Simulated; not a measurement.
# In2O (built on the sites of a database entry of Al2O): phonon inputs changed, part 2 of 2

Which inputs matter for the phonons of In2O (built on the sites of a database entry of Al2O), and which break the run?

DFT PBE+D4, scalar-relativistic, plane waves, PAW.

So far, highest frequency on the path or at a solved wavevector (cm⁻¹): step 3 (phonons on a q mesh) 125.

The structure was built from a prototype and need not be the compound's stable phase.

### Step 4. Test: a path without a q mesh

The change under test: a path without a q mesh. Against the base run the input also has a cap on SCF iterations.

input.yaml

```yaml
crystal:
  lattice:
    - [0.0, 3.1691648939, 3.1691648939]
    - [3.1691648939, 0.0, 3.1691648939]
    - [3.1691648939, 3.1691648939, 0.0]
  atoms:
    - { symbol: In, position: [0.25, 0.25, 0.25] }
    - { symbol: In, position: [0.75, 0.75, 0.75] }
    - { symbol: O, position: [0.0, 0.0, 0.0] }
kpoints:
  mp_grid: { grid: [12, 12, 12] }
hamiltonian:
  xc: pbe
  dispersion: d4
scf:
  occupations: { method: methfessel_paxton, width: 0.2 }
  max_iter: 80
output:
  eigenvalues: true
phonons:
  method: dfpt
  qpath: { path: [[0, 0, 0], [0.5, 0, 0]], npoints: 10 }
```

Started as:

```sh
> dft run input.yaml --threads 8 --pin off --max-ram 14336MiB --backend cpu --events-out ev --progress --plain --runs-dir out
```

Numbers of over 12 decimals in the logs are rounded to 6 here.

The program printed:

```text
Error: invalid value for `phonons.qpath`: set with method: dfpt but no qmesh — the dispersion is interpolated from the force constants that qmesh's solves give; without qmesh the run has at most the zone centre's force constants, and it interpolates nothing from them; set qmesh ([4, 4, 4], say), the mesh of wave vectors that is solved, alongside qpath
```

The job ended after 0.02 s (8 threads of Intel Xeon Platinum 8488C (Sapphire Rapids), shared host; peak memory 0.041 GiB).

The program refused the input before any cycle.

The program's message: “Error: invalid value for `phonons.qpath`: set with method: dfpt but no qmesh — the dispersion is interpolated from the force constants that qmesh's solves give; without qmesh the run has at most the z …”

The fault put into the input: a path without a q mesh.

### Step 5. Test: Gaussian smearing 0.3 eV

The change under test: Gaussian smearing 0.3 eV. Smearing changes how the states near the Fermi level or the gap screen a displacement. Against the base run the input also has a 2×2×2 q mesh.

input.yaml, the sections that differ from step 4:

```yaml
scf:
  occupations: { method: gaussian, width: 0.3 }
phonons:
  method: dfpt
  qmesh: [2, 2, 2]
  temperatures: { t_max: 1000, t_step: 50 }
  qpath:
    path:
      - [[0.0, 0.0, 0.0], [0.5, 0.0, 0.5], [0.625, 0.25, 0.625]]
      - [[0.375, 0.375, 0.75], [0.0, 0.0, 0.0], [0.5, 0.5, 0.5], [0.5, 0.25, 0.75], [0.5, 0.0, 0.5]]
    npoints: 10
# crystal, kpoints, hamiltonian, output: as in step 4
```

The program printed:

```text
[...]
Crystal: 3 atoms, lattice volume = 63.660 Å³
Basis set: ecut = 420 eV, 1243 PW (Γ), exchange–correlation on 60×60×60 points (8 copies of the dense FFT grid, shifted against one another)
Bands: 20, of which v1, the nominal top of the filled ones, is band 16 counted from 1 (15 counted from 0)
Symmetry: 48 space group operations
k-points: 72 of 1728
[...]
SCF iter   1: F=—  HF=-11761.971165 eV  |F-HF|=—  |Δ(HF+E_count)|=         —  Δρ=2.59e-3  dr2=7.08e-3  ethr=1.77e-3  ⟨swp⟩=5.0  Hψ=6009  notcnv=0
[...]
SCF iter  10: F=-11761.969164 eV  HF=-11761.969164 eV  |F-HF|=1.82e-12  |Δ(HF+E_count)|=  3.64e-12  Δρ=3.62e-8  dr2=5.30e-13  ethr=1.00e-12  ⟨swp⟩=5.9  Hψ=6513  notcnv=0
SCF 1 converged in 10 iterations: F = -11761.969164 eV  dr2 = 5.30e-13
[...]
SCF iter   5: F=-11761.969164 eV  HF=-11761.969164 eV  |F-HF|=1.82e-12  |Δ(HF+E_count)|=  2.18e-11  Δρ=8.41e-8  dr2=2.07e-12  ethr=1.00e-12  ⟨swp⟩=1.8  Hψ=3931  notcnv=0
SCF 2 converged in 5 iterations: F = -11761.969164 eV  dr2 = 2.07e-12
[...]
SCF converged after 10 iterations
Free energy (F): -11761.969164 eV
[...]
Internal energy: -11761.910787 eV  (E = F + TS)
E sigma→0 (E₀):  -11761.939975 eV
Entropy (-TS):   -0.058377 eV (-19.459 meV/atom)
Fermi energy:    8.781664 eV
[...]
--- Band table (eV; the first three rows and the last of 72) ---
  k-point 0: bands = [... 12 lower, 6.2164, 6.2164, 6.2164, 10.5554, 10.6734, 10.6734, 10.6734, 15.5327]
  k-point 1: bands = [... 12 lower, 6.1882, 6.1882, 6.1897, 9.4957, 10.7482, 10.7482, 11.7972, 15.2733]
  k-point 2: bands = [... 12 lower, 6.0260, 6.1154, 6.1154, 8.6881, 10.9453, 10.9453, 12.6996, 14.8024]
  k-point 71: bands = [... 12 lower, 3.3245, 4.7288, 8.3233, 8.3233, 8.8099, 9.1949, 13.5724, 13.5724]
[...]
ASR residual: 2.946e-5 → 0.000e0 eV/Å²; symmetrization residual: 3.136e-6 eV/Å²
[...]
ASR residual per site (eV/Å²): 2.95e-5 2.95e-5 1.11e-5
  Γ frequencies (cm⁻¹): -125.64 -125.64 -125.64 0.00 0.00 0.00 103.78 103.78 103.78
--- Phonons (arbitrary-q DFPT): 3 irreducible q on the 2×2×2 mesh ---
[...]
interpolated dispersion: 62 rows × 9 modes
[...]
```

Run time: 30 s. Hardware: 8 threads; peak memory 1.9 GiB.

This step gave:

```yaml
sum_rule_residual_before_enforcement: 2.95e-5 eV/Å²
lowest_frequency_on_the_path: -284.3 cm⁻¹
highest_frequency_on_the_path_or_at_a_solved_wavevector: 123.7 cm⁻¹
highest_optical_mode_at_the_zone_centre_no_lo_to_term: 103.8 cm⁻¹
lowest_optical_zone_centre_mode: -125.6 cm⁻¹
lowest_mode_on_the_q_mesh_acoustic_modes_at_gamma_apart: -283.7 cm⁻¹
```

Frequencies (cm⁻¹) solved at each irreducible wavevector; negative means imaginary. Frequencies by wavevector, by row:

```tsv
q in reciprocal lattice units	star	mode 1	mode 2	mode 3	mode 4	mode 5	mode 6	mode 7	mode 8	mode 9
0 0 0	1	-125.6	-125.6	-125.6	0	0	0	103.8	103.8	103.8
0 0 -0.5	4	-281.5	-202.1	-202.1	64	64	71.4	71.4	73.8	85.8
0 -0.5 -0.5	3	-283.7	-283.7	-200.9	-56.9	-43.6	-43.6	114.4	114.4	123.7
```

Patterns of degenerate modes are one choice out of their space. Modes at Γ, with each element's share of the kinetic energy (negative means imaginary):

```tsv
mode	frequency (cm⁻¹)	symmetry	In %	O %
1	-125.6	T1u	7	93
2	-125.6	T1u	7	93
3	-125.6	T1u	7	93
4	0.0	acoustic	93	7
5	0.0	acoustic	93	7
6	0.0	acoustic	93	7
7	103.8	T2g	100	0
8	103.8	T2g	100	0
9	103.8	T2g	100	0
```

Displacements in mode 3 (-125.6 cm⁻¹), the largest set to 1:
```
In1  0.00  0.01 -0.07
In2  0.00  0.01 -0.07
O3   0.00 -0.15  1.00
```

Displacements in mode 7 (103.8 cm⁻¹), the largest set to 1:
```
In1  0.00  0.06  1.00
In2  0.00 -0.06 -1.00
O3   0.00  0.00  0.00
```

With Gaussian smearing 0.3 eV the modes at Γ move by up to 6.5 cm⁻¹.

### Step 6. What came out

```
highest optical mode at the zone centre (no LO-TO term), base                     : 103 cm⁻¹
lowest optical zone-centre mode, base                                             : -119 cm⁻¹
highest optical mode at the zone centre (no LO-TO term), Gaussian smearing 0.3 eV : 104 cm⁻¹
lowest optical zone-centre mode, Gaussian smearing 0.3 eV                         : -126 cm⁻¹
```

What this shows: With a path without a q mesh the run was refused at the start: a path without a q mesh. With Gaussian smearing 0.3 eV the modes at Γ move by up to 6.5 cm⁻¹. The base run itself has imaginary modes: it ran to its end, but the structure is not a minimum. With no gap, or one that is small against the smearing, the frequencies hang on the k mesh and the smearing, most of all near Kohn anomalies. A phonon run warned that its eigensolver left some bands unconverged in a pass. In the phonons the program treats the change of the C6 weights of the dispersion term with coordination only in part. The starting cell was built on a prototype and not taken from a measurement, so the phase need not exist. These are harmonic frequencies at zero temperature: anharmonic shifts, linewidths and thermal expansion are left out.

[Logs are printed without paths, hosts, clocks, repeated set-up lines and the standing remarks that a program may print on its own settings, such as how far it seeks lower states.]

[Hosts, paths, dates, database ids (printed as entryN), source tags and the programs' standing remarks are cut or masked in the printed files.]
